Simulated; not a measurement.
# HfS2 (1T monolayer): converging the G0W0 gap, part 2 of 2

How do accuracy and time trade against each other in G0W0 on HfS2 (1T monolayer)?

G0W0 on PBE, plane waves, PAW. Known limits of the many-body steps: not at the basis limit; coarse mesh for a sheet; no spin-orbit coupling.

So far. Step 5 (1615 empty bands, screening to 165 eV): Against the run with 6×6×1 mesh, 879 empty bands, screening to 110 eV, the gap moves by +0.05 eV.

## Step 6: Changing the k mesh: 3×3×1 mesh, 408 empty bands, screening to 66 eV

Only the mesh changes. It samples the long-range screening, which converges on its own terms. Bands and cutoff differ from the step before, so it is read against an earlier run that matches them.

File input.yaml:

```yaml
crystal:
  lattice:
    - [3.6556486985, 0.0, 0.0]
    - [-1.8278243492, 3.1658846402, 0.0]
    - [0.0, 0.0, 29.0]
  atoms:
    - { symbol: Hf, position: [0.0, 0.0, 0.5] }
    - { symbol: S, position: [0.3333333333, 0.6666666667, 0.549798938] }
    - { symbol: S, position: [0.6666666667, 0.3333333333, 0.450201062] }
  periodic: [true, true, false]
kpoints:
  mp_grid: { grid: [3, 3, 1] }
hamiltonian:
  xc: pbe
scf:
  occupations: { method: fixed }
gw:
  n_empty_bands: 408
  ecut_chi: 66.0
  qp_bands: [v2, c2]
  qp_kpoints: band_edges
  screening: { model: contour_deformation }
```

Started as:

```console
> dft run input.yaml --threads 3 --pin off --max-ram 92160MiB --backend cuda --events-out ev --progress --plain --runs-dir out --devices 1 --max-vram 13GiB  # rebuilt from the run's record
```

Numbers of over 12 decimals in the logs are rounded to 6 here.

The log of the run:

```text
GPUs: using 1 of 1 available (devices: 1).
[...]
GPU FFT provider: cuFFT
GPU libraries: cuBLAS 13.8.2, cuFFT 12.4.0, cuSOLVER 12.3.4
Crystal: 3 atoms, lattice volume = 335.627 Å³
Basis set: ecut = 420 eV, 6433 PW (Γ)
Bands: 23, of which v1, the nominal top of the filled ones, is band 19 counted from 1 (18 counted from 0)
Symmetry: 12 space group operations
[...]
k-points: 3 of 9
[...]
1    20     -4.9318    -9.8438    -4.1964   -14.5650  0.7187    -4.3964    -4.4071  root
     1    21     -2.7168   -11.3197    -5.3136   -17.3143  0.6882    -2.0269    -2.0357  root
     2    18     -8.1800   -18.2876     2.8039   -15.1178  0.6713    -8.5555    -8.5459  root
     2    19     -8.1025   -18.0772     2.9037   -14.6680  0.6867    -8.6215    -8.6080  root
     2    20     -3.6677   -10.1934    -4.9840   -15.7950  0.7086    -3.0344    -3.0502  root
     2    21     -2.7867   -11.0215    -4.9725   -16.6255  0.6921    -2.1452    -2.1553  root
[key lines of the parts left out:]
SCF converged after 7 iterations
Free energy (F): -17530.010464 eV
Fermi energy:    -6.359497 eV
```

Run time: 21 s. Hardware: 1 × NVIDIA H100 80GB HBM3 (shared by 6 runs) with 3 threads of AMD EPYC 7R13 (Zen 3), shared host; peak memory 1.4 GiB.

Numbers from this step:

```yaml
bands_summed: 427
plane_waves_in_the_screening_matrix: 429
g0w0_gap_on_the_mesh: 2.285 eV
k_of_the_valence_top: 0, 0, 0
k_of_the_conduction_bottom: 0, 0.3333, 0
starting_gap_on_the_mesh: 1.428 eV
least_direct_g0w0_gap_on_the_computed_points: 2.983 eV
```

Against the run with 6×6×1 mesh, 408 empty bands, screening to 66 eV, the gap moves by −0.20 eV, while the start moved by +0.11 eV. A band edge is found at another k point on this mesh.

## Step 7: Changing the k mesh: 12×12×1 mesh, 408 empty bands, screening to 66 eV

input.yaml, as its differences from that of step 6:

```diff
@@ -11,3 +11,3 @@
 kpoints:
-  mp_grid: { grid: [3, 3, 1] }
+  mp_grid: { grid: [12, 12, 1] }
 hamiltonian:
```

The log of the run:

```text
GPUs: using 1 of 1 available (devices: 1).
[...]
GPU FFT provider: cuFFT
GPU libraries: cuBLAS 13.8.2, cuFFT 12.4.0, cuSOLVER 12.3.4
Crystal: 3 atoms, lattice volume = 335.627 Å³
Basis set: ecut = 420 eV, 6433 PW (Γ)
Bands: 23, of which v1, the nominal top of the filled ones, is band 19 counted from 1 (18 counted from 0)
Symmetry: 12 space group operations
[...]
k-points: 19 of 144
[...]
1    21     -4.0932   -10.9968    -4.2661   -16.0824  0.7379    -3.2492    -3.2738  root
[...]
18    18     -8.2112   -18.3284     2.6337   -15.1212  0.6891    -8.8044    -8.7847  root
    18    19     -8.1442   -18.0892     2.7197   -14.6834  0.7072    -8.8519    -8.8303  root
    18    20     -3.6355   -10.2478    -4.6978   -15.7586  0.7342    -2.7969    -2.8226  root
    18    21     -2.7836   -10.9731    -4.8035   -16.6079  0.7106    -1.9201    -1.9523  root
[key lines of the parts left out:]
SCF converged after 7 iterations
Free energy (F): -17530.205558 eV
Fermi energy:    -6.413964 eV
```

The job ended after 2.9 min (1 × NVIDIA H100 80GB HBM3 (shared by 6 runs) with 3 threads; peak memory 2.8 GiB; 5.5 min of CPU time).

Numbers from this step:

| Item | Value |
| --- | --- |
| bands summed | 427 |
| plane waves in the screening matrix | 429 |
| G0W0 gap on the mesh | 2.556 eV |
| k of the valence top | 0, 0, 0 |
| k of the conduction bottom | 0, -0.5, 0 |
| starting gap on the mesh | 1.322 eV |
| least direct G0W0 gap on the computed points | 3.409 eV |

Against the run with 3×3×1 mesh, 408 empty bands, screening to 66 eV, the gap moves by +0.27 eV, while the start moved by −0.11 eV. A band edge is found at another k point on this mesh.

## Step 8: Convergence and cost

Times are wall times on 1 × NVIDIA H100 80GB HBM3 (shared by 6 runs) with 3 threads of AMD EPYC 7R13 (Zen 3), shared host, good to a factor of about two.

```
   mesh        files            frequency  bands summed  cutoff (eV)  start (eV)  G0W0 (eV)     time  host memory (GiB)
  6×6×1  default PAW  contour deformation           163           33       1.315      2.431     16 s                1.3
  6×6×1  default PAW  contour deformation           427           66       1.315      2.484     42 s                1.8
  6×6×1  default PAW  contour deformation           898          110       1.316      2.573     91 s                2.9
  6×6×1  default PAW  contour deformation          1634          165       1.315      2.623  2.3 min                5.8
  3×3×1  default PAW  contour deformation           427           66       1.428      2.285     21 s                1.4
12×12×1  default PAW  contour deformation           427           66       1.322      2.556  2.9 min                2.8
```

The parts of the quasiparticle energy at the two band edges (eV; QP = start + Σx + Σc − Vxc):

```
       run               edge  start      Σx     Σc     Vxc     Z     QP
 163 bands        valence top  -6.41  -18.58   2.15  -16.27  0.74  -6.57
 163 bands  conduction bottom  -5.09  -10.19  -3.39  -14.54  0.75  -4.14
 427 bands        valence top  -6.41  -18.58   1.83  -16.27  0.73  -6.89
 427 bands  conduction bottom  -5.09  -10.19  -3.66  -14.54  0.74  -4.41
 898 bands        valence top  -6.41  -18.58   1.60  -16.27  0.73  -7.12
 898 bands  conduction bottom  -5.09  -10.19  -3.80  -14.54  0.74  -4.55
1634 bands        valence top  -6.41  -18.58   1.46  -16.27  0.72  -7.27
1634 bands  conduction bottom  -5.09  -10.19  -3.89  -14.54  0.74  -4.64
```

## Step 9: Results

```json
{
 "163 bands, 33 eV": "2.431 eV",
 "427 bands, 66 eV": "2.484 eV",
 "898 bands, 110 eV": "2.573 eV",
 "1634 bands, 165 eV": "2.623 eV",
 "estimated limit in bands and cutoff": "2.68 eV",
 "mesh and start": "6×6×1, PBE"
}
```

A line in one over the bands through the two highest rungs gives 2.68 eV, +0.06 eV from the top rung; the pair below gives 2.65 eV, in fair agreement. The rungs stand 0.25 eV (163 bands), 0.20 eV (427 bands), 0.11 eV (898 bands) and 0.06 eV (1634 bands) from it. From 163 to 1634 bands the gap moves by +0.19 eV while the time grows 8.2-fold. Σc changes by −0.69 eV at the valence top and −0.50 eV at the conduction bottom, so the levels themselves move more than the gap between them. On the 3×3×1 mesh in place of 6×6×1 the gap differs by −0.20 eV, of which +0.11 eV is already in the start. On the 12×12×1 mesh in place of 6×6×1 the gap differs by +0.07 eV, of which +0.01 eV is already in the start. The cheapest rung within 0.1 eV of this estimate is that with 1634 bands (2.3 min). The mesh in the plane is coarse for a sheet; gap and any exciton binding can still move on denser ones. The many-body steps are scalar-relativistic: spin-orbit coupling is not in them.

[Paths, hosts, dates, memory and timing lines, banners, echoed tables and standing remarks are left out of the program output.]

[Logs are printed without paths, hosts, clocks, repeated set-up lines and the standing remarks that a program may print on its own settings, such as how far it seeks lower states.]

[Runs of the session that timed out or met a known fault of the program may be left out.]

[Cells called generated may have been cut or substituted from an entry of the Crystallography Open Database or the Materials Project.]

[Hosts, paths, dates, database ids (printed as entryN), source tags and the programs' standing remarks are cut or masked in the printed files.]
